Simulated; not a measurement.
# 1T-MgBr2 antidot lattice, bare edges (29 atoms): support functions against a reference

Wanted: errors and times of a linear-scaling basis for 1T-MgBr2 antidot lattice, bare edges (29 atoms). A setting counts as converged where the r.m.s. difference of forces stays under 1 % of the r.m.s. force.

Calculated with an electronic-structure code; Kohn-Sham DFT, PBE, PAW (set soft_2), plane waves.

### Step 1. The structure

The cell holds 29 atoms: 11 Mg and 18 Br. Cell: a = 11.460 Å, b = 13.233 Å, c = 15.000 Å, α = 90.0°, β = 90.0°, γ = 90.0°. It derives from MgBr2 (1T-MgBr2). 1T-MgBr2 (a = 3.82 Å), rectangular cell with x along the zigzag direction; 3 x 2 cells with a hole of radius 2.5 Å, 12 Å of vacuum; not relaxed, displaced by a Gaussian of 0.02 Å. Vacuum lies along c.

What the set-up can't give: Beside vacuum, support functions can miss their usual error bounds without a warning. The main run has no spin polarisation, so any moments at edges, vacancies or dangling bonds can't form in it. The Brillouin zone is sampled at Γ only, in a cell whose shortest periodic width is 11 Å.

### Step 2. Plane-wave single point

This run is the reference for what follows, at a cutoff of 420 eV.

Contents of input.yaml:

```yaml
crystal:
  lattice:
    - [11.46, 0.0, 0.0]
    - [0.0, 13.23287, 0.0]
    - [0.0, 0.0, 15.0]
  atoms:
    - { symbol: Mg, position: [0.00099, 0.99934, 0.49995] }
    - { symbol: Br, position: [0.00094, 0.16786, 0.60024] }
    - { symbol: Br, position: [0.16448, 0.0838, 0.39967] }
    - { symbol: Mg, position: [0.16464, 0.25159, 0.5013] }
    - { symbol: Br, position: [0.00092, 0.33548, 0.39893] }
    - { symbol: Mg, position: [0.00256, 0.49949, 0.50012] }
    - { symbol: Br, position: [0.99962, 0.66631, 0.60082] }
    - { symbol: Mg, position: [0.16444, 0.74913, 0.49952] }
    - { symbol: Br, position: [0.1669, 0.91644, 0.60168] }
    - { symbol: Br, position: [0.00126, 0.83127, 0.40117] }
    - { symbol: Mg, position: [0.33321, 0.9963, 0.50123] }
    - { symbol: Br, position: [0.33166, 0.16834, 0.60006] }
    - { symbol: Br, position: [0.49829, 0.08167, 0.39925] }
    - { symbol: Mg, position: [0.50258, 0.25054, 0.49932] }
    - { symbol: Mg, position: [0.4988, 0.75238, 0.50058] }
    - { symbol: Br, position: [0.50042, 0.91729, 0.60003] }
    - { symbol: Br, position: [0.33505, 0.83403, 0.40078] }
    - { symbol: Mg, position: [0.66839, 0.99964, 0.50042] }
    - { symbol: Br, position: [0.66434, 0.16438, 0.60112] }
    - { symbol: Br, position: [0.83228, 0.08152, 0.39777] }
    - { symbol: Mg, position: [0.83307, 0.24844, 0.49994] }
    - { symbol: Br, position: [0.83187, 0.41541, 0.59927] }
    - { symbol: Br, position: [0.66763, 0.33233, 0.39999] }
    - { symbol: Mg, position: [0.66729, 0.49989, 0.50036] }
    - { symbol: Br, position: [0.66522, 0.66454, 0.60056] }
    - { symbol: Br, position: [0.83375, 0.58347, 0.40229] }
    - { symbol: Mg, position: [0.83251, 0.74827, 0.50076] }
    - { symbol: Br, position: [0.83309, 0.91723, 0.60049] }
    - { symbol: Br, position: [0.66481, 0.83273, 0.40166] }
kpoints:
  mp_grid: { grid: [1, 1, 1] }
hamiltonian:
  xc: pbe
scf:
  occupations: { method: gaussian, width: 0.025 }
output:
  forces: true
  populations: intrinsic
  dos:
    method: { smearing: { sigma: 0.08 } }
    de: 0.1
    projected: { site_lists: { Br: [Br], Mg: [Mg] } }
  eigenvalues: true
  write_density: true
  write_potential: true
  volumetric_format: npy
```

On the command line:

```sh
> dft run input.yaml --threads 4 --pin off --max-ram 8192MiB --backend cpu --events-out ev --progress --plain --runs-dir out
```

Numbers of over 12 decimals in the logs are rounded to 6 here.

Output:

```text
Engine: dft, aarch64-unknown-linux-gnu
Pseudopotentials: kind: paw
Pseudopotential: Mg, paw, valence charge 10, recommended cutoff 420 eV (normal), Mg.paw
Pseudopotential: Br, paw, valence charge 7, recommended cutoff 420 eV (normal), Br.paw
Functional definition: PBE
  parameter kappa = 0.804
  parameter beta = 0.066725
  exchange = pbe_x(kappa = kappa, mu = beta*pi^2/3)
  correlation = pbe_c(beta = beta)
Crystal: 29 atoms, lattice volume = 2274.730 Å³
Basis set: ecut = 420 eV, 44577 PW (Γ), exchange–correlation on 160×180×216 points (8 copies of the dense FFT grid, shifted against one another)
Bands: 147, of which v1, the nominal top of the filled ones, is band 118 counted from 1 (117 counted from 0)
Symmetry: 1 space group operations
Space group: P1 (ITA 1), of the structure as read, at distance tolerance 1.3e-4 Å
k-points: 1
Non-local potential: Mg, projectors of the file, l = 0: 3, l = 1: 2, l = 2: 1
Non-local potential: Br, projectors of the file, l = 0: 2, l = 1: 2, l = 2: 2
PAW form: soft (Blöchl's): semilocal exchange-correlation on the pseudo side does not see the compensation charge
PAW one-centre angular grid: Mg, 110 points (default); XC on 64 Gauss nodes
PAW one-centre angular grid: Br, 110 points (default); XC on 64 Gauss nodes
Initial density: superposition of atomic densities (neutral atoms: chi_scale 0, normalization atom), corrected by the library's trained network
Initial wavefunctions: pseudopotential atomic-orbital guess
Functional: x = pbe(κ = 0.804, μ = 0.219515), c = pbe(β = 0.066725)
SCF iter   1: F=—  HF=-71293.541648 eV  |F-HF|=—  |Δ(HF+E_count)|=         —  Δρ=2.41e-3  dr2=8.48e-1  ethr=1.77e-3  ⟨swp⟩=11.0  Hψ=809  notcnv=0  defer=16
preconditioner: auto → Resta (q_TF=auto, 1.870 Å⁻¹)  ε∞=2.1  [insulator: Δε(μ)=0.203 eV  Ē_g=7.707 eV  σ=0.025 eV  W_gap=1.00  n_scr=248 (ndim 8)  ℏωp=8.2 eV  f_vac=0.603  D(μ)=0.00/eV (n_scr^D=0)  ε∞_Penn≈2.1  vacuum switching on, ρ_ref=4.3e-3 e/Å³]
SCF iter   2: F=—  HF=-71293.448293 eV  |F-HF|=—  |Δ(HF+E_count)|=   9.34e-2  Δρ=3.63e-3  dr2=2.04e0  ethr=3.59e-4  ⟨swp⟩=3.0  Hψ=190  notcnv=0  defer=23  recentre
preconditioner: auto → LDOS  [insulator: Δε(μ)=0.041 eV  Ē_g=7.749 eV  σ=0.025 eV  W_gap=0.75  n_scr=248 (ndim 8)  ℏωp=8.2 eV  f_vac=0.603  D(μ)=46.77/eV (n_scr^D=278)  ε∞_Penn≈2.1  β→1.0]
SCF iter   3: F=—  HF=-71293.442052 eV  |F-HF|=—  |Δ(HF+E_count)|=   6.24e-3  Δρ=1.66e-3  dr2=3.97e-1  ethr=3.59e-4  ⟨swp⟩=3.0  Hψ=133  notcnv=0  defer=23
SCF iter   4: F=—  HF=-71293.389015 eV  |F-HF|=—  |Δ(HF+E_count)|=   5.30e-2  Δρ=1.12e-3  dr2=1.62e-1  ethr=1.68e-4  ⟨swp⟩=3.0  Hψ=178  notcnv=0  defer=23
SCF iter   5: F=—  HF=-71293.374518 eV  |F-HF|=—  |Δ(HF+E_count)|=   1.45e-2  Δρ=9.96e-4  dr2=1.40e-1  ethr=6.88e-5  ⟨swp⟩=3.0  Hψ=137  notcnv=0  defer=23
SCF iter   6: F=—  HF=-71293.371176 eV  |F-HF|=—  |Δ(HF+E_count)|=   3.34e-3  Δρ=4.54e-4  dr2=2.97e-2  ethr=5.94e-5  ⟨swp⟩=1.0  Hψ=124  notcnv=0  defer=23
SCF iter   7: F=—  HF=-71293.370117 eV  |F-HF|=—  |Δ(HF+E_count)|=   1.06e-3  Δρ=6.37e-5  dr2=2.15e-4  ethr=1.26e-5  ⟨swp⟩=1.0  Hψ=124  notcnv=0  defer=23
SCF iter   8: F=—  HF=-71293.370170 eV  |F-HF|=—  |Δ(HF+E_count)|=   5.25e-5  Δρ=4.37e-5  dr2=1.42e-4  ethr=9.10e-8  ⟨swp⟩=2.0  Hψ=187  notcnv=0  defer=23
SCF iter   9: F=—  HF=-71293.370188 eV  |F-HF|=—  |Δ(HF+E_count)|=   1.77e-5  Δρ=2.32e-5  dr2=4.01e-5  ethr=6.00e-8  ⟨swp⟩=2.0  Hψ=126  notcnv=0  defer=23
SCF iter  10: F=—  HF=-71293.370473 eV  |F-HF|=—  |Δ(HF+E_count)|=   2.85e-4  Δρ=1.70e-5  dr2=2.83e-5  ethr=1.70e-8  ⟨swp⟩=2.0  Hψ=185  notcnv=0  defer=23
SCF iter  11: F=—  HF=-71293.370472 eV  |F-HF|=—  |Δ(HF+E_count)|=   4.15e-7  Δρ=1.09e-5  dr2=1.14e-5  ethr=1.20e-8  ⟨swp⟩=2.0  Hψ=126  notcnv=0  defer=23
SCF iter  12: F=—  HF=-71293.370472 eV  |F-HF|=—  |Δ(HF+E_count)|=   5.30e-7  Δρ=7.96e-6  dr2=6.26e-6  ethr=4.83e-9  ⟨swp⟩=2.0  Hψ=154  notcnv=0  defer=23
SCF iter  13: F=—  HF=-71293.370471 eV  |F-HF|=—  |Δ(HF+E_count)|=   2.80e-7  Δρ=5.85e-6  dr2=3.58e-6  ethr=2.65e-9  ⟨swp⟩=2.0  Hψ=147  notcnv=0  defer=23
SCF iter  14: F=—  HF=-71293.370471 eV  |F-HF|=—  |Δ(HF+E_count)|=   2.15e-7  Δρ=3.89e-6  dr2=1.77e-6  ethr=1.52e-9  ⟨swp⟩=2.0  Hψ=176  notcnv=0  defer=23
SCF iter  15: F=—  HF=-71293.370471 eV  |F-HF|=—  |Δ(HF+E_count)|=   1.81e-7  Δρ=2.48e-6  dr2=8.56e-7  ethr=7.51e-10  ⟨swp⟩=2.0  Hψ=178  notcnv=0  defer=23
SCF iter  16: F=—  HF=-71293.370471 eV  |F-HF|=—  |Δ(HF+E_count)|=  5.82e-11  Δρ=1.80e-6  dr2=4.66e-7  ethr=3.63e-10  ⟨swp⟩=2.0  Hψ=175  notcnv=0  defer=23
SCF iter  17: F=—  HF=-71293.370471 eV  |F-HF|=—  |Δ(HF+E_count)|=   1.57e-8  Δρ=1.51e-6  dr2=3.07e-7  ethr=1.97e-10  ⟨swp⟩=3.0  Hψ=183  notcnv=0  defer=23
SCF iter  18: F=—  HF=-71293.370471 eV  |F-HF|=—  |Δ(HF+E_count)|=   2.06e-8  Δρ=1.22e-6  dr2=1.99e-7  ethr=1.30e-10  ⟨swp⟩=2.0  Hψ=179  notcnv=0  defer=23
SCF iter  19: F=—  HF=-71293.370471 eV  |F-HF|=—  |Δ(HF+E_count)|=   2.18e-8  Δρ=1.06e-6  dr2=1.32e-7  ethr=8.44e-11  ⟨swp⟩=2.0  Hψ=179  notcnv=0  defer=23
SCF iter  20: F=-71293.370471 eV  HF=-71293.370471 eV  |F-HF|=1.76e-8  |Δ(HF+E_count)|=   1.23e-8  Δρ=7.88e-7  dr2=6.54e-8  ethr=4.24e-11  ⟨swp⟩=29.0  Hψ=1325  notcnv=0
SCF 1 converged in 20 iterations: F = -71293.370471 eV  dr2 = 6.54e-8
  greatest PAW one-centre occupation: 1.000 electrons in one spin orbital (limit 2), on the Mg atom at site 14 (counted from 0), in its partial waves of l = 0
WARN: The output density's exchange-correlation potential varies sharply where the density is thin. Do not read a vacuum level from v_tot or v_xc, or from such a field of the output density. On a cell that repeats whose density bears no net charge and no dipole along the vacuum's axis use v_es (v_loc + v_h of the components); [...]
SCF converged after 20 iterations
Free energy (F): -71293.370471 eV
Harris-Foulkes:  -71293.370471 eV  (|F-HF|=1.76e-8)
Internal energy: -71293.355781 eV  (E = F + TS)
E sigma→0 (E₀):  -71293.363126 eV
Entropy (-TS):   -0.014690 eV (-0.507 meV/atom)
Fermi energy:    -0.083213 eV
--- Per-component energies (eV) ---
  E_band       = -5880.327249
  E_kinetic    = 3241.260534
  E_local      = -70255.373282  (includes V_loc(G=0)·N_el)
  E_nonlocal   = 2319.819693
  E_hartree    = 30810.410763
  E_xc         = -5079.574462
  E_vxc        = -2274.906383  (∫ρ·V_xc dr)
  E_paw        = -43663.624049  (= ΣΔE_a)
  E_vpaw       = -531.952426  (= ΣTr[D̂ρ^β])
  E_aug_tail   = -0.000044  (compensation charges beyond the density's cutoff)
  E_ewald      = 11333.725067
  E_smearing   = -0.014690  (= −TS)
  E_closure    = 0.000000  (closes the sum)
  Σ components = -71293.370471   (vs F -71293.370471, Δ=0.00e0)
--- Forces (eV/Å), atoms counted from 1 ---
  atom   1  Mg    -0.01691610     0.04138441    -0.00334907
  atom   2  Br    -0.16147019     0.02238817     0.20068819
  atom   3  Br     0.07341755     0.01397397    -0.13353070
  atom   4  Mg     0.39709301     0.17005281    -0.06246421
  atom   5  Br    -0.10453348     0.03054185    -0.25466935
  atom   6  Mg     0.20073546     0.02923839     0.06414081
  atom   7  Br    -0.11202624    -0.14936754     0.33903458
  atom   8  Mg     0.47171406    -0.30268274     0.08426555
  atom   9  Br    -0.03723095    -0.05086058     0.17528468
  atom  10  Br    -0.15068928    -0.00871112    -0.29073219
  atom  11  Mg    -0.05312340     0.29940894    -0.03660495
  atom  12  Br     0.05468604    -0.16430035     0.29403604
  atom  13  Br     0.04474742     0.09100170    -0.11721245
  atom  14  Mg    -0.45768046     0.12580970     0.04373713
[...]
atom  28  Br     0.05203714    -0.06989565     0.13969621
  atom  29  Br     0.14991230    -0.11424523    -0.28710454
  max |Σ_I F_I| component: 2.42e-5 eV/Å
--- Band table (eV) ---
  k-point 0: bands = ["-78.3556", "-78.3220", "-78.2451", "-78.2152", [... 131 levels ...], "2.9536", "3.0257", "3.1668", "3.1786", "3.2912", "3.3235", "3.3737", "3.4591", "3.5494", "3.5908", "3.5974", "3.6237"]
--- intrinsic populations: 29 sites ---
  site symbol       q [e]
     0     Mg      8.5973
     1     Br      7.7326
     2     Br      7.7438
[...]
28     Br      7.7346
  spilling = 0.000000 (of n_electrons = 236.000000)
```

Wall time 13 s (4 threads of Arm Neoverse V2, shared host); peak memory 1.5 GiB; 50 s of CPU time.

The program notes that the exchange-correlation potential is rough where the density is thin.

Read from the output:

```yaml
free_energy: -71293.3705 eV
free_energy_per_atom: -2458.3921 eV/atom
scf_cycles: 20
r_m_s_force_component: 0.184 eV/Å
longest_force: 0.5668 eV/Å
fermi_energy: -0.08321 eV
levels_partly_filled_by_over_2_per_cent: 2
potential_in_mid_vacuum_over_the_fermi_level: 3.44 eV
potential_4p5_a_over_the_upper_face: 3.441 eV
potential_4p5_a_under_the_lower_face: 3.438 eV
```

The r.m.s. force component of 0.18 eV/Å sets the scale for the differences below.

### Step 3. Support functions medium

With localised support functions most steps grow linearly with size, though the diagonalisation grows faster unless the density matrix is cut; this run measures error and cost at this size.

This step: Kohn-Sham DFT, PBE, PAW (set soft_2), localised support functions (medium).

input.yaml, the sections that differ from step 2:

```yaml
scf:
  occupations: { method: gaussian, width: 0.025 }
  eigensolver: { kind: { support_functions: { accuracy: medium } } }
  mixing: { beta: 0.4 }
  max_iter: 150
output:
  forces: true
# crystal, kpoints, hamiltonian: as in step 2
```

Output:

```text
Warning: scf.eigensolver.kind.support_functions: disabling space-group detection — the functions' gradient is summed over unrotated k-points, so no spatial operation reduces the k-mesh or symmetrises the density; time reversal is kept, so that k and −k are solved as one point where they differ and the mesh holds both, and exact exchange and, on two spinor components, a DFT+U term hold to it where the run has them: [...]
settings of this run that can trade accuracy for cost: scf.eigensolver.kind.support_functions [...]
[...]
Crystal: 29 atoms, lattice volume = 2274.730 Å³
Basis set: ecut = 420 eV, 44577 PW (Γ), exchange–correlation on 160×180×216 points (8 copies of the dense FFT grid, shifted against one another)
Bands: 142, of which v1, the nominal top of the filled ones, is band 118 counted from 1 (117 counted from 0)
Symmetry: 1 space group operations
k-points: 1
[...]
SCF iter   1: F=—  HF=-71286.128117 eV  |F-HF|=—  |Δ(HF+E_count)|=         —  Δρ=1.52e-2  dr2=1.32e1  ethr=1.00e-1
[...]
SCF iter  15: F=—  HF=-71293.388943 eV  |F-HF|=—  |Δ(HF+E_count)|=   7.71e-5  Δρ=2.99e-6  dr2=5.85e-7  ethr=1.28e-9  κ⁻¹=1.4e-5(r=7)
SCF iter  16: F=-71293.388944 eV  HF=-71293.388944 eV  |F-HF|=3.35e-8  |Δ(HF+E_count)|=   4.42e-7  Δρ=1.73e-6  dr2=1.92e-7  ethr=2.48e-10
SCF 1 converged in 16 iterations: F = -71293.389852 eV  dr2 = 1.92e-7
[...]
SCF converged after 16 iterations
Stability not checked: this state was not tested for a lower state beside it, because the mixer in use, unlike msr1, does not test its closes by its own steps (another_mixer; see scf.mixing.algorithm and scf.lower_state_search)
Free energy (F): -71293.389852 eV
[...]
Internal energy: -71293.375173 eV  (E = F + TS)
E sigma→0 (E₀):  -71293.382513 eV
Entropy (-TS):   -0.014679 eV (-0.506 meV/atom)
Fermi energy:    -0.083167 eV
[...]
Σ components = -71293.389852   (vs F -71293.389852, Δ=0.00e0)
--- Forces (eV/Å), atoms counted from 1 ---
  atom   1  Mg    -0.01688603     0.04136002    -0.00333066
  atom   2  Br    -0.16141953     0.02226856     0.19998981
  atom   3  Br     0.07340044     0.01407944    -0.13286241
  atom   4  Mg     0.39695858     0.16981719    -0.06247491
[...]
atom  29  Br     0.14984564    -0.11410089    -0.28640829
  max |Σ_I F_I| component: 6.97e-4 eV/Å
--- Band table (eV) ---
[...]
guard bands above this table: 16 of the run's 142 bands (output.publish_guard_bands: true publishes all)
[...]
```

Wall time 55 s (4 threads); peak memory 2.6 GiB; 3.6 min of CPU time.

The program notes that the band table was not solved further than the SCF left it and it switched symmetry off.

Keys that differ from the reference: support_functions.accuracy = "medium", scf.max_iter = 150 and scf.mixing.beta = 0.4.

Forces differ from the reference by 0.35 meV/Å r.m.s., 0.19 % of their size, well within a tolerance of 1 %; the energy by -0.67 meV/atom. It took 55 s and 16 cycles; the reference's time can't be set against it, since the two runs asked for unlike analyses.

### Step 4. Support functions low

The cell is solved in localised support functions.

This step: Kohn-Sham DFT, PBE, PAW (set soft_2), localised support functions (low).

input.yaml, the sections that differ from step 3:

```yaml
scf:
  occupations: { method: gaussian, width: 0.025 }
  eigensolver: { kind: { support_functions: { accuracy: low } } }
  mixing: { beta: 0.4 }
  max_iter: 150
# crystal, kpoints, hamiltonian, output: as in step 3
```

Output:

```text
[...]
Crystal: 29 atoms, lattice volume = 2274.730 Å³
Basis set: ecut = 420 eV, 44577 PW (Γ), exchange–correlation on 160×180×216 points (8 copies of the dense FFT grid, shifted against one another)
Bands: 142, of which v1, the nominal top of the filled ones, is band 118 counted from 1 (117 counted from 0)
Symmetry: 1 space group operations
k-points: 1
[...]
SCF iter   1: F=—  HF=-71286.695583 eV  |F-HF|=—  |Δ(HF+E_count)|=         —  Δρ=1.54e-2  dr2=1.38e1  ethr=1.00e-1
[...]
SCF iter  11: F=—  HF=-71293.388496 eV  |F-HF|=—  |Δ(HF+E_count)|=   2.53e-4  Δρ=2.91e-5  dr2=3.70e-5  ethr=3.73e-8  κ⁻¹=7.4e-6(r=7)
SCF iter  12: F=-71293.388682 eV  HF=-71293.388666 eV  |F-HF|=1.57e-5  |Δ(HF+E_count)|=   1.70e-4  Δρ=1.13e-5  dr2=5.73e-6  ethr=1.57e-8
SCF 1 converged in 12 iterations: F = -71293.389849 eV  dr2 = 5.73e-6
[...]
SCF converged after 12 iterations
[...]
Free energy (F): -71293.389849 eV
[...]
Internal energy: -71293.375102 eV  (E = F + TS)
E sigma→0 (E₀):  -71293.382475 eV
Entropy (-TS):   -0.014747 eV (-0.509 meV/atom)
Fermi energy:    -0.083434 eV
[...]
Σ components = -71293.389849   (vs F -71293.389849, Δ=0.00e0)
--- Forces (eV/Å), atoms counted from 1 ---
  atom   1  Mg    -0.01682660     0.04135940    -0.00337692
  atom   2  Br    -0.16131143     0.02238442     0.19986651
  atom   3  Br     0.07350318     0.01424578    -0.13267820
  atom   4  Mg     0.39650621     0.16957514    -0.06228552
[...]
atom  29  Br     0.14962780    -0.11420301    -0.28617276
  max |Σ_I F_I| component: 7.00e-4 eV/Å
--- Band table (eV) ---
[...]
```

It took 44 s on 4 threads; peak memory 2.5 GiB.

Notices of the run: vacuum switching off with vacuum.

Keys that differ from the reference: support_functions.accuracy = "low", scf.max_iter = 150 and scf.mixing.beta = 0.4.

Forces differ from the reference by 0.46 meV/Å r.m.s., 0.25 % of their size, well within a tolerance of 1 %; the energy by -0.67 meV/atom. It took 44 s and 12 cycles; the reference's time can't be set against it, since the two runs asked for unlike analyses.

### Step 5. Support functions medium, spacing 0.411 Å

The grid spacing sets how fine a wave the support functions can hold.

This step: Kohn-Sham DFT, PBE, PAW (set soft_2), localised support functions (medium).

input.yaml, the sections that differ from step 4:

```yaml
scf:
  occupations: { method: gaussian, width: 0.025 }
  eigensolver: { kind: { support_functions: { accuracy: medium, spacing: 0.411 } } }
  mixing: { beta: 0.4 }
  max_iter: 150
# crystal, kpoints, hamiltonian, output: as in step 4
```

Output:

```text
[...]
Crystal: 29 atoms, lattice volume = 2274.730 Å³
Basis set: ecut = 420 eV, 44577 PW (Γ), exchange–correlation on 160×180×216 points (8 copies of the dense FFT grid, shifted against one another)
Bands: 142, of which v1, the nominal top of the filled ones, is band 118 counted from 1 (117 counted from 0)
Symmetry: 1 space group operations
k-points: 1
[...]
SCF iter   1: F=—  HF=-71282.337779 eV  |F-HF|=—  |Δ(HF+E_count)|=         —  Δρ=1.62e-2  dr2=1.36e1  ethr=1.00e-1
[...]
SCF iter  16: F=-71293.341389 eV  HF=-71293.341388 eV  |F-HF|=1.13e-6  |Δ(HF+E_count)|=   7.10e-5  Δρ=2.43e-6  dr2=5.32e-7  ethr=1.91e-9
SCF 1 converged in 16 iterations: F = -71293.342169 eV  dr2 = 5.32e-7
[...]
SCF converged after 16 iterations
[...]
Free energy (F): -71293.342169 eV
[...]
Internal energy: -71293.327685 eV  (E = F + TS)
E sigma→0 (E₀):  -71293.334927 eV
Entropy (-TS):   -0.014484 eV (-0.499 meV/atom)
Fermi energy:    -0.081518 eV
[...]
--- Forces (eV/Å), atoms counted from 1 ---
  atom   1  Mg     0.09426840    -0.01108147    -0.00384473
  atom   2  Br    -0.19348142    -0.01713270     0.22956269
  atom   3  Br     0.14799900    -0.00173914    -0.16152434
  atom   4  Mg     0.16966938     0.28702240    -0.03787356
  atom   5  Br    -0.12982882    -0.03996705    -0.28026082
  atom   6  Mg     0.45442605    -0.01216161     0.06767181
  atom   7  Br    -0.09079169    -0.13812221     0.36601146
  atom   8  Mg     0.22582063    -0.36421787     0.07444915
  atom   9  Br    -0.04551698    -0.04368199     0.19939474
  atom  10  Br    -0.19311160     0.05759352    -0.32100794
  atom  11  Mg    -0.07019306     0.06730506    -0.01420432
  atom  12  Br     0.11179877    -0.21477772     0.32195683
  atom  13  Br     0.10059936     0.14433902    -0.14402096
  atom  14  Mg    -0.18015907     0.16140629     0.03099856
[...]
atom  28  Br     0.06097457    -0.08812039     0.16850581
  atom  29  Br     0.21256908    -0.09476649    -0.31744902
  max |Σ_I F_I| component: 4.17e-1 eV/Å
--- Band table (eV) ---
[...]
```

Elapsed: 25 s, on 4 threads; peak memory 1.5 GiB.

The program notes that the forces don't sum to zero within tolerance and the grid leaves an egg-box force.

Forces differ from the reference by 81 meV/Å r.m.s., 44 % of their size, far over a tolerance of 1 %; the energy by +0.98 meV/atom. It took 25 s and 16 cycles; the reference's time can't be set against it, since the two runs asked for unlike analyses. The setting is coarser than the default on purpose.

[end of part 1 of 3]

[Logs are printed without paths, hosts, clocks, repeated set-up lines and the standing remarks that a program may print on its own settings, such as how far it seeks lower states.]

[Hosts, paths, dates, database ids (printed as entryN), source tags and the programs' standing remarks are cut or masked in the printed files.]
